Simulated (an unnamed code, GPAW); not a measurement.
**Graphene, current along armchair, 2 cells wide; a Ti atom over a ring: transmission at several levels**

Aim: T(E), conductance and thermopower of graphene, current along armchair, 2 cells wide; a Ti atom over a ring, and what cheaper settings cost in accuracy.

Method: unnamed-code plane waves; Landauer transmission by layers, zero bias; PAW set soft_1, in the first sound run; inputs show where later runs differ, in GPAW 26.7.0 and the unnamed code.

Report form: the programs' logs are mostly left out.

### Step 1. Starting point

The cell holds 65 atoms: 64 C and 1 Ti. Cell: a = 4.920 Å, b = 12.000 Å, c = 34.087 Å, α = 90.0°, β = 90.0°, γ = 90.0°. Regions: left lead, 24 atoms (24 C); channel, 17 atoms (16 C and 1 Ti); right lead, 24 atoms (24 C). Vacuum lies along b. The structure is stacked along c, and the current runs across the ab planes.

### Step 2. Plane-wave reference (LDA)

A plane-wave run comes first: its basis does not favour the atoms, so it serves as the reference for the orbital bases.

The input, input.yaml:

```yaml
crystal:
  lattice:
    - [4.92, 0.0, 0.0]
    - [0.0, 12.0, 0.0]
    - [0.0, 0.0, 34.086759893]
  atoms:
    - { symbol: C, position: [0.0, 0.5, 0.01041875] }
    - { symbol: C, position: [0.5, 0.5, 0.01041875] }
    - { symbol: C, position: [0.0, 0.5, 0.05208125] }
    - { symbol: C, position: [0.5, 0.5, 0.05208125] }
    - { symbol: C, position: [0.25, 0.5, 0.07291875] }
    - { symbol: C, position: [0.75, 0.5, 0.07291875] }
    - { symbol: C, position: [0.25, 0.5, 0.11458125] }
    - { symbol: C, position: [0.75, 0.5, 0.11458125] }
[... 53 atom lines left out ...]
    - { symbol: C, position: [0.25, 0.5, 0.94791875] }
    - { symbol: C, position: [0.75, 0.5, 0.94791875] }
    - { symbol: C, position: [0.25, 0.5, 0.98958125] }
    - { symbol: C, position: [0.75, 0.5, 0.98958125] }
magnetization:
  spin_polarized: true
kpoints:
  mp_grid: { grid: [9, 1, 2] }
hamiltonian:
  xc: lda
  pseudopotentials: { kind: paw, paw: { folder: soft_1 }, xc_functional: pbe }
scf:
  occupations: { method: fermi_dirac, width: 0.1 }
output:
  transmission: { leads: [[0, 8]], e_range: [-1, 1], de: 0.05, kmesh: [24, 1] }
  write_potential: true
  write_density: true
  volumetric_format: npy
  elf: true
```

The run is started by

```bash
$ dft run input.yaml --threads 4 --pin off --max-ram 12288MiB --backend cpu --events-out ev --progress --plain --runs-dir out
```

The job ended after 68 min (4 threads of Arm Neoverse V2, shared host; peak memory 9.5 GiB).

This step gave:

```yaml
free_energy: -17996.2550 eV
smearing_term_ts: 0.1950 eV
magnetization: 2.423 μB
absolute_magnetization: 2.483 μB
symmetry_operations: 2
lead_level: 0 eV from the Fermi level
transmission_at_the_fermi_level_spin_up: 9.23e-6
transmission_at_the_fermi_level_spin_down: 0.07378
lead_channels_spin_up: 0.08333
lead_channels_spin_down: 0.08333
step_of_the_potential_along_the_lead: 45.2 meV
offset_of_the_lead: 0 Å
slowest_decay_of_the_lead: 0.044 Å⁻¹
```

Each spin. Transmission, zone mean against energy, zero at the Fermi level:

```csv
energy (eV),"T, spin up","T, spin down"
-1.000,0.241,0.273
-0.950,0.228,0.256
-0.850,0.205,0.226
-0.800,0.196,0.213
-0.700,0.174,0.184
-0.650,0.156,0.167
-0.600,0.145,0.156
-0.500,0.123,0.133
-0.450,0.0912,0.116
-0.400,0.0429,0.0929
-0.300,0.0283,0.0775
-0.250,0.0218,0.0768
-0.150,0.0120,0.0752
-0.100,0.00789,0.0719
-0.050,0.00232,0.0749
0.000,9.2e-6,0.0738
0.050,0.00740,0.0729
0.100,0.0399,0.0720
0.150,0.0774,0.0710
0.250,0.152,0.149
0.300,0.156,0.160
0.400,0.127,0.145
0.450,0.0969,0.115
0.500,0.0798,0.151
0.550,0.114,0.211
0.600,0.0509,0.279
0.650,0.0404,0.366
0.700,0.0520,0.371
0.800,0.183,0.377
0.850,0.240,0.366
0.950,0.380,0.375
1.000,0.406,0.361
```

Each spin. Table of open channels, zone mean by energy, zero at the Fermi level:

| energy (eV) | channels, spin up | channels, spin down |
| --- | --- | --- |
| -1.000 | 0.5 | 0.5 |
| -0.900 | 0.5 | 0.5 |
| -0.800 | 0.417 | 0.417 |
| -0.700 | 0.333 | 0.333 |
| -0.600 | 0.25 | 0.25 |
| -0.500 | 0.25 | 0.25 |
| -0.450 | 0.25 | 0.25 |
| -0.350 | 0.0833 | 0.0833 |
| -0.250 | 0.0833 | 0.0833 |
| -0.150 | 0.0833 | 0.0833 |
| -0.050 | 0.0833 | 0.0833 |
| 0.000 | 0.0833 | 0.0833 |
| 0.050 | 0.0833 | 0.0833 |
| 0.150 | 0.0833 | 0.0833 |
| 0.250 | 0.25 | 0.25 |
| 0.350 | 0.25 | 0.25 |
| 0.450 | 0.333 | 0.333 |
| 0.500 | 0.333 | 0.333 |
| 0.600 | 0.417 | 0.417 |
| 0.700 | 0.5 | 0.5 |
| 0.800 | 0.5 | 0.5 |
| 0.900 | 0.667 | 0.667 |
| 1.000 | 0.667 | 0.667 |

At 0.0000 eV from the Fermi level; k in fractions of b1, b2; points that symmetry leaves. k resolved, by row:

```
spin       k1  k2   weight  t_junction_0  channels_crystal_0
  up        0   0  0.04167             0                   0
  up  0.04167   0  0.08333             0                   0
  up  0.08333   0  0.08333             0                   0
  up    0.125   0  0.08333             0                   0
  up   0.1667   0  0.08333             0                   0
  up   0.2083   0  0.08333             0                   0
  up     0.25   0  0.08333             0                   0
  up   0.2917   0  0.08333             0                   0
  up   0.3333   0  0.08333       1.11e-4                   1
  up    0.375   0  0.08333             0                   0
  up   0.4167   0  0.08333             0                   0
  up   0.4583   0  0.08333             0                   0
  up      0.5   0  0.04167             0                   0
  dn        0   0  0.04167             0                   0
  dn  0.04167   0  0.08333             0                   0
  dn  0.08333   0  0.08333             0                   0
  dn    0.125   0  0.08333             0                   0
  dn   0.1667   0  0.08333             0                   0
  dn   0.2083   0  0.08333             0                   0
  dn     0.25   0  0.08333             0                   0
  dn   0.2917   0  0.08333             0                   0
  dn   0.3333   0  0.08333        0.8853                   1
  dn    0.375   0  0.08333             0                   0
  dn   0.4167   0  0.08333             0                   0
  dn   0.4583   0  0.08333             0                   0
  dn      0.5   0  0.04167             0                   0
```

Crystal 0, spin up, k parallel (0, 0); distinct values, listed up to 1.5 1/Å. Table of Im kz of the slowest decaying states by energy, zero at the Fermi level:

```
energy (eV)  decay 1 (Å⁻¹)  decay 2 (Å⁻¹)  decay 3 (Å⁻¹)  decay 4 (Å⁻¹)
     -1.000          0.214          0.400          0.478          0.478
     -0.850          0.217          0.411          0.479          0.479
     -0.700          0.219          0.421          0.478          0.478
     -0.550          0.219          0.431          0.474          0.474
     -0.450          0.219          0.438          0.470          0.470
     -0.300          0.218          0.447          0.463          0.463
     -0.150          0.215          0.454          0.454          0.455
      0.000          0.211          0.443          0.443          0.463
      0.150          0.206          0.430          0.430          0.471
      0.300          0.199          0.415          0.415          0.478
      0.450          0.191          0.397          0.397          0.485
      0.550          0.185          0.383          0.383          0.490
      0.700          0.174          0.360          0.360          0.496
      0.850          0.161          0.333          0.333          0.502
      1.000          0.146          0.301          0.301          0.507
```

Crystal 0, spin dn, k parallel (0, 0); distinct values, listed up to 1.5 1/Å. Table of Im kz of the slowest decaying states by energy, zero at the Fermi level:

```
energy (eV)  decay 1 (Å⁻¹)  decay 2 (Å⁻¹)  decay 3 (Å⁻¹)  decay 4 (Å⁻¹)
     -1.000          0.214          0.400          0.478          0.478
     -0.900          0.216          0.407          0.479          0.479
     -0.800          0.218          0.414          0.479          0.479
     -0.700          0.219          0.421          0.478          0.478
     -0.600          0.219          0.428          0.475          0.475
     -0.500          0.219          0.435          0.472          0.472
     -0.400          0.219          0.441          0.468          0.468
     -0.300          0.218          0.447          0.463          0.463
     -0.200          0.216          0.453          0.457          0.458
     -0.100          0.214          0.451          0.451          0.458
      0.000          0.211          0.443          0.443          0.463
      0.100          0.208          0.435          0.435          0.469
      0.200          0.204          0.425          0.425          0.474
      0.300          0.199          0.415          0.415          0.478
      0.400          0.194          0.403          0.403          0.483
      0.500          0.188          0.390          0.390          0.487
      0.600          0.182          0.376          0.376          0.492
      0.700          0.174          0.360          0.360          0.496
      0.800          0.166          0.343          0.343          0.500
      0.900          0.156          0.323          0.323          0.504
      1.000          0.146          0.301          0.301          0.507
```

The electrostatic potential energy of an electron (with the applied field's), less the Fermi level, planar mean oscillates, so the rows of the table below give means over windows of 2.13 Å about each position, cut where the curve ends. Its first 14 maxima inside the range that stand out by 2 % of the span (Å: eV): 1.0: 3.13, 3.1: 3.10, 5.3: 3.05, 7.4: 2.97, 9.5: 2.82, 11.6: 2.51, 13.9: -0.0591, 16.0: 2.51, 18.2: 2.82, 20.3: 2.97, 22.4: 3.05, 24.6: 3.10, 26.7: 3.13, 28.8: 3.15. Its first 14 minima: 2.1: 0.638, 4.3: 0.597, 6.4: 0.530, 8.5: 0.419, 10.7: 0.220, 13.2: -1.07, 14.5: -1.07, 17.0: 0.220, 19.2: 0.419, 21.3: 0.530, 23.4: 0.597, 25.6: 0.638, 27.7: 0.661, 29.8: 0.672.

The electrostatic potential energy of an electron (with the applied field's), less the Fermi level, planar mean by z; means over each step:

| z (Å) | electrostatic potential energy of an electron (with the applied field's), less the Fermi level, planar mean (eV) |
| --- | --- |
| 1.06 | 1.68 |
| 3.19 | 1.65 |
| 5.32 | 1.60 |
| 7.46 | 1.51 |
| 9.58 | 1.36 |
| 11.71 | 0.984 |
| 13.84 | -0.705 |
| 15.97 | 0.982 |
| 18.11 | 1.36 |
| 20.23 | 1.51 |
| 22.36 | 1.60 |
| 24.50 | 1.65 |
| 26.62 | 1.68 |
| 28.75 | 1.70 |
| 30.89 | 1.70 |
| 33.02 | 1.77 |

The valence density, planar mean (density) oscillates, so the rows of the table below give means over windows of 2.13 Å about each position, cut where the curve ends. Its first 14 maxima inside the range that stand out by 2 % of the span (Å: e/Å³): 2.1: 0.183, 4.3: 0.183, 6.4: 0.183, 8.5: 0.183, 10.7: 0.183, 12.8: 0.195, 13.9: 0.278, 14.9: 0.195, 17.0: 0.183, 19.2: 0.183, 21.3: 0.183, 23.4: 0.183, 25.6: 0.183, 27.7: 0.182. Its first 14 minima: 1.0: 0.0866, 3.1: 0.0866, 5.3: 0.0866, 7.4: 0.0866, 9.5: 0.0866, 11.6: 0.0875, 13.2: 0.183, 14.5: 0.183, 16.0: 0.0875, 18.2: 0.0866, 20.3: 0.0866, 22.4: 0.0866, 24.6: 0.0866, 26.7: 0.0866.

The valence density, planar mean by z; means over each step:

| z (Å) | density (e/Å³) | rho spin (e/Å³) |
| --- | --- | --- |
| 1.06 | 0.127 | 6.7e-6 |
| 3.19 | 0.127 | 1.4e-5 |
| 5.32 | 0.127 | 3.2e-5 |
| 7.46 | 0.127 | 7.9e-5 |
| 9.58 | 0.127 | 2.4e-4 |
| 11.71 | 0.130 | 0.00175 |
| 13.84 | 0.216 | 0.0150 |
| 15.97 | 0.130 | 0.00176 |
| 18.11 | 0.127 | 2.5e-4 |
| 20.23 | 0.127 | 7.9e-5 |
| 22.36 | 0.127 | 3.2e-5 |
| 24.50 | 0.127 | 1.4e-5 |
| 26.62 | 0.127 | 6.8e-6 |
| 28.75 | 0.127 | 4.0e-6 |
| 30.89 | 0.127 | 3.2e-6 |
| 33.02 | 0.124 | 4.1e-6 |

Site moment by element, in μB:

```
element  atoms  mean  spread (r.m.s.)  least  largest
      C     64  0.00             0.00   0.00     0.01
     Ti      1  1.17             0.00   1.17     1.17
```

The atoms farthest from the mean of their element:

```
atom        x, y, z (Å)  site moment (μB)
 C24  3.69, 6.00, 12.43              0.01
 C31  3.69, 6.00, 15.27              0.01
 C30  1.23, 6.00, 15.27              0.01
 C23  1.23, 6.00, 12.43              0.01
 C22  3.69, 6.00, 11.01              0.01
 C33  3.69, 6.00, 16.69              0.01
 C32  1.23, 6.00, 16.69              0.01
 C21  1.23, 6.00, 11.01              0.01
```

Spin density in the cb plane at fractional x = 0.250, with atoms of C and Ti within 0.2 Å of it.

Ten even steps from '0' (0.0 e/Å³) to '9' (1.1 e/Å³), each cell a mean:
```
00000000000000000000000000000000000000000000
00000000000000000000000000000000000000000000
00000000000000000000000000000000000000000000
00000000000000000000000000000000000000000000
00000000000000000000000000000000000000000000
00000000000000000000000000000000000000000000
00000000000000000000001210000000000000000000
00000000000000000000013741000000000000000000
00000000000000000000126973100000000000000000
00000000000000000000002530000000000000000000
00000000000000000000000100000000000000000000
00000000000000000000000000000000000000000000
00000000000000000000000000000000000000000000
00000000000000000000000000000000000000000000
00000000000000000000000000000000000000000000
00000000000000000000000000000000000000000000
00000000000000000000000000000000000000000000
00000000000000000000000000000000000000000000
00000000000000000000000000000000000000000000
00000000000000000000000000000000000000000000
00000000000000000000000000000000000000000000
00000000000000000000000000000000000000000000
00000000000000000000000000000000000000000000
00000000000000000000000000000000000000000000
```
Columns run along c (16.0 Å, from fractional 0.16 to 0.63 of the cell), rows up along b (12.0 Å). Atoms in or near the plane, at fractional coordinates: C at (0.20, 0.50), C at (0.24, 0.50), C at (0.32, 0.50), C at (0.36, 0.50), Ti at (0.41, 0.65), C at (0.45, 0.50), C at (0.49, 0.50), C at (0.57, 0.50), C at (0.61, 0.50).

Valence density in the cb plane at fractional x = 0.250, with atoms of C and Ti within 0.2 Å of it. It is the smooth field of the valence electrons, not physical close to the nuclei.

Ten steps, logarithmic in the rise over the least value, from '0' (0 e/Å³) to '9' (10 e/Å³), each cell a mean:
```
00000000000000000000000000000000000000000000
00000000000000000000000000000000000000000000
00000000000000000000000000000000000000000000
00000000000000000000000000000000000000000000
00000000000000000000000000000000000000000000
00000000000000000000000100000000000000000000
00000000000000000000013442000000000000000000
00000000000000000000147985200000000000000000
00000000000000000001258996310000000000000000
01111111111001111122236774322111110001111111
12344444432112444444443333444444431123444444
23566666653224566666653234566666542234666666
13455555543123555555542124555555542124555555
11233333321112333333321112333333321112333333
00011111100000011011100000111011100000111111
00000000000000000000000000000000000000000000
00000000000000000000000000000000000000000000
00000000000000000000000000000000000000000000
00000000000000000000000000000000000000000000
00000000000000000000000000000000000000000000
00000000000000000000000000000000000000000000
00000000000000000000000000000000000000000000
00000000000000000000000000000000000000000000
00000000000000000000000000000000000000000000
```
Columns run along c (16.0 Å, from fractional 0.16 to 0.63 of the cell), rows up along b (12.0 Å). Atoms in or near the plane, at fractional coordinates: C at (0.20, 0.50), C at (0.24, 0.50), C at (0.32, 0.50), C at (0.36, 0.50), Ti at (0.41, 0.65), C at (0.45, 0.50), C at (0.49, 0.50), C at (0.57, 0.50), C at (0.61, 0.50).

ELF in the cb plane at fractional x = 0.250, with atoms of C and Ti within 0.2 Å of it. It is the smooth field of the valence electrons, not physical close to the nuclei.

Values, 13 rows by 16 columns, each cell a mean:
```
0.00 0.00 0.00 0.00 0.00 0.01 0.06 0.23 0.38 0.27 0.08 0.01 0.00 0.00 0.00 0.00
0.00 0.00 0.00 0.00 0.00 0.02 0.12 0.42 0.67 0.49 0.16 0.03 0.00 0.00 0.00 0.00
0.00 0.00 0.00 0.00 0.00 0.02 0.09 0.25 0.53 0.31 0.11 0.03 0.00 0.00 0.00 0.00
0.00 0.00 0.00 0.00 0.00 0.01 0.08 0.08 0.47 0.12 0.09 0.02 0.00 0.00 0.00 0.00
0.03 0.14 0.13 0.08 0.01 0.11 0.16 0.33 0.68 0.41 0.18 0.11 0.02 0.05 0.14 0.14
0.20 0.57 0.61 0.39 0.09 0.52 0.61 0.45 0.31 0.39 0.60 0.55 0.16 0.30 0.59 0.59
0.29 0.40 0.59 0.41 0.15 0.37 0.73 0.39 0.12 0.41 0.65 0.38 0.24 0.37 0.47 0.48
0.16 0.51 0.53 0.33 0.07 0.47 0.50 0.43 0.05 0.36 0.50 0.50 0.13 0.24 0.52 0.52
0.02 0.07 0.07 0.04 0.01 0.07 0.05 0.05 0.01 0.04 0.05 0.07 0.01 0.03 0.07 0.07
0.00 0.00 0.00 0.00 0.00 0.00 0.00 0.00 0.00 0.00 0.00 0.00 0.00 0.00 0.00 0.00
0.00 0.00 0.00 0.00 0.00 0.00 0.00 0.00 0.00 0.00 0.00 0.00 0.00 0.00 0.00 0.00
0.00 0.00 0.00 0.00 0.00 0.00 0.00 0.00 0.00 0.00 0.00 0.00 0.00 0.00 0.00 0.00
0.00 0.00 0.00 0.00 0.00 0.00 0.00 0.02 0.04 0.03 0.01 0.00 0.00 0.00 0.00 0.00
```
Columns run along c (16.0 Å, from fractional 0.16 to 0.63 of the cell), rows up along b (12.0 Å). Atoms in or near the plane, at fractional coordinates: C at (0.20, 0.50), C at (0.24, 0.50), C at (0.32, 0.50), C at (0.36, 0.50), Ti at (0.41, 0.65), C at (0.45, 0.50), C at (0.49, 0.50), C at (0.57, 0.50), C at (0.61, 0.50).

T at the Fermi level is 0.0369; the potential still steps by 45.2 meV from one lead period to the next, more than the program accepts for a lead, so the cell is too short for a firm reference, and the program's own error estimates apply.

[end of part 1 of 2]

[Logs are printed without paths, hosts, clocks, repeated set-up lines and the standing remarks that a program may print on its own settings, such as how far it seeks lower states.]

[Hosts, paths, dates, database ids (printed as entryN), source tags and the programs' standing remarks are cut or masked in the printed files.]
